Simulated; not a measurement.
## Zr2CO2 (MXene monolayer): converging the G0W0 gap

Aim: see how the G0W0 gap of Zr2CO2 (MXene monolayer) on PBE moves with empty bands and screening cutoff, and what each rung costs.

Method: G0W0 on PBE, plane waves, PAW; PAW set soft_1.

Most raw output is cut from this account.

## (1) The structure

The cell holds 5 atoms: 1 C, 2 Zr and 2 O. Cell: a = 3.307 Å, b = 3.307 Å, c = 32.500 Å, α = 90.0°, β = 90.0°, γ = 120.0°. It derives from C1O2Zr2. Vacuum lies along c.

As a file:

```cif
data_structure
_symmetry_space_group_name_H-M 'P 1'
_symmetry_Int_Tables_number 1
_cell_length_a 3.3075
_cell_length_b 3.3075
_cell_length_c 32.5000
_cell_angle_alpha 90.000
_cell_angle_beta 90.000
_cell_angle_gamma 120.000
_cell_volume 307.89
loop_
_atom_site_label
_atom_site_type_symbol
_atom_site_fract_x
_atom_site_fract_y
_atom_site_fract_z
_atom_site_occupancy
C1 C 0.00000 0.00000 0.50000 1
Zr2 Zr 0.33333 0.66667 0.54302 1
Zr3 Zr 0.66667 0.33333 0.45698 1
O4 O 0.66667 0.33333 0.57128 1
O5 O 0.33333 0.66667 0.42872 1
```

The structure was relaxed with PBE. The runs that relaxed it are not among those shown. The Coulomb interaction is cut off across the vacuum.

## (2) 74 empty bands, screening to 22.5 eV

Now the one-shot GW correction: screening in the RPA, then the self-energy of the levels asked for. This step takes PAW set soft_1 files.

input.yaml

```yaml
crystal:
  lattice:
    - [3.3074556946, 0.0, 0.0]
    - [-1.6537278473, 2.8643406534, 0.0]
    - [0.0, 0.0, 32.5]
  atoms:
    - { symbol: C, position: [0.0, 0.0, 0.5] }
    - { symbol: Zr, position: [0.3333333333, 0.6666666667, 0.5430209187] }
    - { symbol: Zr, position: [0.6666666667, 0.3333333333, 0.4569790813] }
    - { symbol: O, position: [0.6666666667, 0.3333333333, 0.5712810253] }
    - { symbol: O, position: [0.3333333333, 0.6666666667, 0.4287189747] }
  periodic: [true, true, false]
kpoints:
  mp_grid: { grid: [9, 9, 1] }
hamiltonian:
  xc: pbe
  pseudopotentials: { kind: paw, paw: { folder: soft_1 } }
scf:
  occupations: { method: fixed }
gw:
  n_empty_bands: 74
  ecut_chi: 22.5
  qp_bands: [v2, c2]
  qp_kpoints: band_edges
  screening: { model: contour_deformation }
```

Launch:

```
> dft run input.yaml --threads 3 --pin off --max-ram 92160MiB --backend cuda --events-out ev --progress --plain --runs-dir out --devices 1 --max-vram 13GiB
```

The job ended after 28 s (1 × NVIDIA H100 80GB HBM3 (shared by 6 runs) with 3 threads of AMD EPYC 7R13 (Zen 3), shared host; peak memory 1.2 GiB; 38 s of CPU time).

This step gave:

```
bands summed                                 : 94
plane waves in the screening matrix          : 91
q-points in the mesh                         : 81
G0W0 gap on the mesh                         : 1.720 eV
k of the valence top                         : 0, 0, 0
k of the conduction bottom                   : 0, 0.4444, 0
starting gap on the mesh                     : 0.9867 eV
Z at the valence top                         : 0.7547
Z at the conduction bottom                   : 0.7570
least direct G0W0 gap on the computed points : 2.863 eV
```

The gap on the mesh goes from 0.99 eV to 1.72 eV, a correction of +0.73 eV. Between the two edge states, bare exchange in place of the xc potential would open the gap by 5.93 eV, and correlation takes back 5.19 eV.

## (3) 211 empty bands, screening to 45 eV

Bands and screening cutoff are moved together, since each hides the error of the other.

input.yaml: that of step 2 with these lines changed.

```diff
@@ -20,4 +20,4 @@
 gw:
-  n_empty_bands: 74
-  ecut_chi: 22.5
+  n_empty_bands: 211
+  ecut_chi: 45.0
   qp_bands: [v2, c2]
```

The job ended after 46 s (1 × NVIDIA H100 80GB HBM3 (shared by 6 runs) with 3 threads; peak memory 1.5 GiB; 74 s of CPU time).

This step gave:

- bands summed: 231
- plane waves in the screening matrix: 197
- q-points in the mesh: 81
- G0W0 gap on the mesh: 1.751 eV
- k of the valence top: 0, 0, 0
- k of the conduction bottom: 0, 0.4444, 0
- starting gap on the mesh: 0.9867 eV
- Z at the valence top: 0.7382
- Z at the conduction bottom: 0.7461
- least direct G0W0 gap on the computed points: 2.759 eV

Against the run with 9×9×1 mesh, 74 empty bands, screening to 22.5 eV, PAW set soft_1 files, the gap moves by +0.03 eV.

## (4) 454 empty bands, screening to 75 eV

input.yaml: that of step 3 with these lines changed.

```diff
@@ -19,5 +19,6 @@
   occupations: { method: fixed }
+  convergence: { dr2_threshold: 1.0e-10 }
 gw:
-  n_empty_bands: 211
-  ecut_chi: 45.0
+  n_empty_bands: 454
+  ecut_chi: 75.0
   qp_bands: [v2, c2]
```

Run time: 81 s. Hardware: 1 × NVIDIA H100 80GB HBM3 (shared by 6 runs) with 3 threads; peak memory 2.3 GiB; 2.5 min of CPU time.

This step gave:

| Quantity | Value |
| --- | --- |
| bands summed | 474 |
| plane waves in the screening matrix | 459 |
| G0W0 gap on the mesh | 1.859 eV |
| k of the valence top | 0, 0, 0 |
| k of the conduction bottom | 0, 0.4444, 0 |
| starting gap on the mesh | 0.9867 eV |
| least direct G0W0 gap on the computed points | 2.806 eV |

Against the run with 9×9×1 mesh, 211 empty bands, screening to 45 eV, PAW set soft_1 files, the gap moves by +0.11 eV.

## (5) 834 empty bands, screening to 112.5 eV

input.yaml: that of step 4 with these lines changed.

```diff
@@ -19,6 +19,5 @@
   occupations: { method: fixed }
-  convergence: { dr2_threshold: 1.0e-10 }
 gw:
-  n_empty_bands: 454
-  ecut_chi: 75.0
+  n_empty_bands: 834
+  ecut_chi: 112.5
   qp_bands: [v2, c2]
```

It took 3 min on 1 × NVIDIA H100 80GB HBM3 (shared by 6 runs) with 3 threads; peak memory 3.7 GiB.

Numbers from this step:

```yaml
bands_summed: 854
plane_waves_in_the_screening_matrix: 807
g0w0_gap_on_the_mesh: 1.931 eV
k_of_the_valence_top: 0, 0, 0
k_of_the_conduction_bottom: 0, 0.4444, 0
starting_gap_on_the_mesh: 0.9867 eV
least_direct_g0w0_gap_on_the_computed_points: 2.876 eV
```

Against the run with 9×9×1 mesh, 454 empty bands, screening to 75 eV, PAW set soft_1 files, the gap moves by +0.07 eV.

## (6) Changing the k mesh: 6×6×1 mesh, 211 empty bands, screening to 45 eV, PAW set soft_1 files

Only the mesh changes. It samples the long-range screening, which converges on its own terms. Bands and cutoff differ from the step before, so it is read against an earlier run that matches them.

input.yaml: that of step 5 with these lines changed.

```diff
@@ -13,3 +13,3 @@
 kpoints:
-  mp_grid: { grid: [9, 9, 1] }
+  mp_grid: { grid: [6, 6, 1] }
 hamiltonian:
@@ -20,4 +20,4 @@
 gw:
-  n_empty_bands: 834
-  ecut_chi: 112.5
+  n_empty_bands: 211
+  ecut_chi: 45.0
   qp_bands: [v2, c2]
```

Wall time 21 s (1 × NVIDIA H100 80GB HBM3 (shared by 6 runs) with 3 threads); peak memory 1.3 GiB.

Numbers from this step:

- bands summed: 231
- plane waves in the screening matrix: 197
- G0W0 gap on the mesh: 1.657 eV
- k of the valence top: 0, 0, 0
- k of the conduction bottom: 0, -0.5, 0
- starting gap on the mesh: 0.9579 eV
- least direct G0W0 gap on the computed points: 2.696 eV

Against the run with 9×9×1 mesh, 211 empty bands, screening to 45 eV, PAW set soft_1 files, the gap moves by −0.09 eV, while the start moved by −0.03 eV. A band edge is found at another k point on this mesh.

## (7) Changing the k mesh: 3×3×1 mesh, 211 empty bands, screening to 45 eV, PAW set soft_1 files

input.yaml: that of step 6 with these lines changed.

```diff
@@ -13,3 +13,3 @@
 kpoints:
-  mp_grid: { grid: [6, 6, 1] }
+  mp_grid: { grid: [3, 3, 1] }
 hamiltonian:
```

Run time: 5.8 s. Hardware: 1 × NVIDIA H100 80GB HBM3 (shared by 6 runs) with 3 threads; peak memory 1.2 GiB; 7.1 s of CPU time.

Numbers from this step:

```yaml
bands_summed: 231
plane_waves_in_the_screening_matrix: 197
g0w0_gap_on_the_mesh: 1.436 eV
k_of_the_valence_top: 0, 0, 0
k_of_the_conduction_bottom: 0, 0.3333, 0
starting_gap_on_the_mesh: 1.063 eV
least_direct_g0w0_gap_on_the_computed_points: 2.340 eV
```

Against the run with 6×6×1 mesh, 211 empty bands, screening to 45 eV, PAW set soft_1 files, the gap moves by −0.22 eV, while the start moved by +0.10 eV. A band edge is found at another k point on this mesh.

## (8) Changing the k mesh: 12×12×1 mesh, 211 empty bands, screening to 45 eV, PAW set soft_1 files

input.yaml: that of step 7 with these lines changed.

```diff
@@ -13,3 +13,3 @@
 kpoints:
-  mp_grid: { grid: [3, 3, 1] }
+  mp_grid: { grid: [12, 12, 1] }
 hamiltonian:
```

Elapsed: 2.4 min, on 1 × NVIDIA H100 80GB HBM3 (shared by 6 runs) with 3 threads; peak memory 1.7 GiB.

Numbers from this step:

- bands summed: 231
- plane waves in the screening matrix: 197
- G0W0 gap on the mesh: 1.740 eV
- k of the valence top: 0, 0, 0
- k of the conduction bottom: 0, -0.5, 0
- starting gap on the mesh: 0.9666 eV
- least direct G0W0 gap on the computed points: 2.771 eV

Against the run with 3×3×1 mesh, 211 empty bands, screening to 45 eV, PAW set soft_1 files, the gap moves by +0.30 eV, while the start moved by −0.10 eV. A band edge is found at another k point on this mesh.

## (9) Convergence and cost

Times are wall times on 1 × NVIDIA H100 80GB HBM3 (shared by 6 runs) with 3 threads of AMD EPYC 7R13 (Zen 3), shared host, good to a factor of about two.

| mesh | files | frequency | bands summed | cutoff (eV) | start (eV) | G0W0 (eV) | time | host memory (GiB) |
| --- | --- | --- | --- | --- | --- | --- | --- | --- |
| 9×9×1 | PAW set soft_1 | contour deformation | 94 | 22.5 | 0.987 | 1.720 | 28 s | 1.2 |
| 9×9×1 | PAW set soft_1 | contour deformation | 231 | 45 | 0.987 | 1.751 | 46 s | 1.5 |
| 9×9×1 | PAW set soft_1 | contour deformation | 474 | 75 | 0.987 | 1.859 | 81 s | 2.3 |
| 9×9×1 | PAW set soft_1 | contour deformation | 854 | 112.5 | 0.987 | 1.931 | 3 min | 3.7 |
| 6×6×1 | PAW set soft_1 | contour deformation | 231 | 45 | 0.958 | 1.657 | 21 s | 1.3 |
| 3×3×1 | PAW set soft_1 | contour deformation | 231 | 45 | 1.063 | 1.436 | 5.8 s | 1.2 |
| 12×12×1 | PAW set soft_1 | contour deformation | 231 | 45 | 0.967 | 1.740 | 2.4 min | 1.7 |

How the two edges are built up, in eV (the quasiparticle level is the starting level plus Σx plus Σc less Vxc):

| run | edge | start | Σx | Σc | Vxc | Z | QP |
| --- | --- | --- | --- | --- | --- | --- | --- |
| 94 bands | valence top | -5.33 | -18.53 | 2.16 | -16.80 | 0.75 | -4.89 |
| 94 bands | conduction bottom | -4.34 | -12.40 | -3.03 | -16.60 | 0.76 | -3.17 |
| 231 bands | valence top | -5.33 | -18.53 | 1.91 | -16.80 | 0.74 | -5.15 |
| 231 bands | conduction bottom | -4.34 | -12.40 | -3.25 | -16.60 | 0.75 | -3.40 |
| 474 bands | valence top | -5.33 | -18.53 | 1.63 | -16.80 | 0.73 | -5.42 |
| 474 bands | conduction bottom | -4.34 | -12.40 | -3.42 | -16.60 | 0.74 | -3.56 |
| 854 bands | valence top | -5.33 | -18.53 | 1.43 | -16.80 | 0.73 | -5.62 |
| 854 bands | conduction bottom | -4.34 | -12.40 | -3.55 | -16.60 | 0.74 | -3.69 |

## (10) Outcome

```yaml
94_bands_22p5_ev: 1.720 eV
231_bands_45_ev: 1.751 eV
474_bands_75_ev: 1.859 eV
854_bands_112p5_ev: 1.931 eV
estimated_limit_in_bands_and_cutoff: 2.02 eV
mesh_and_start: 9×9×1, PBE
```

A line in one over the bands through the two highest rungs gives 2.02 eV, +0.09 eV from the top rung; the pair below gives 1.96 eV, so the estimate is still climbing. The rungs stand 0.30 eV (94 bands), 0.27 eV (231 bands), 0.16 eV (474 bands) and 0.09 eV (854 bands) from it. From 94 to 854 bands the gap moves by +0.21 eV while the time grows 6.5-fold. Σc changes by −0.73 eV at the valence top and −0.52 eV at the conduction bottom, so the levels themselves move more than the gap between them. On the 6×6×1 mesh in place of 9×9×1 the gap differs by −0.09 eV, of which −0.03 eV is already in the start. On the 3×3×1 mesh in place of 9×9×1 the gap differs by −0.32 eV, of which +0.08 eV is already in the start. On the 12×12×1 mesh in place of 9×9×1 the gap differs by −0.01 eV, of which −0.02 eV is already in the start. The cheapest rung within 0.1 eV of this estimate is that with 854 bands (3 min). The mesh in the plane is coarse for a sheet; gap and any exciton binding can still move on denser ones. The many-body steps are scalar-relativistic: spin-orbit coupling is not in them.

[Paths, hosts, dates, memory and timing lines, banners, echoed tables and standing remarks are left out of the program output.]

[Logs are printed without paths, hosts, clocks, repeated set-up lines and the standing remarks that a program may print on its own settings, such as how far it seeks lower states.]

[Runs of the session that timed out or met a known fault of the program may be left out.]

[Cells called generated may have been cut or substituted from an entry of the Crystallography Open Database or the Materials Project.]

[Hosts, paths, dates, database ids (printed as entryN), source tags and the programs' standing remarks are cut or masked in the printed files.]
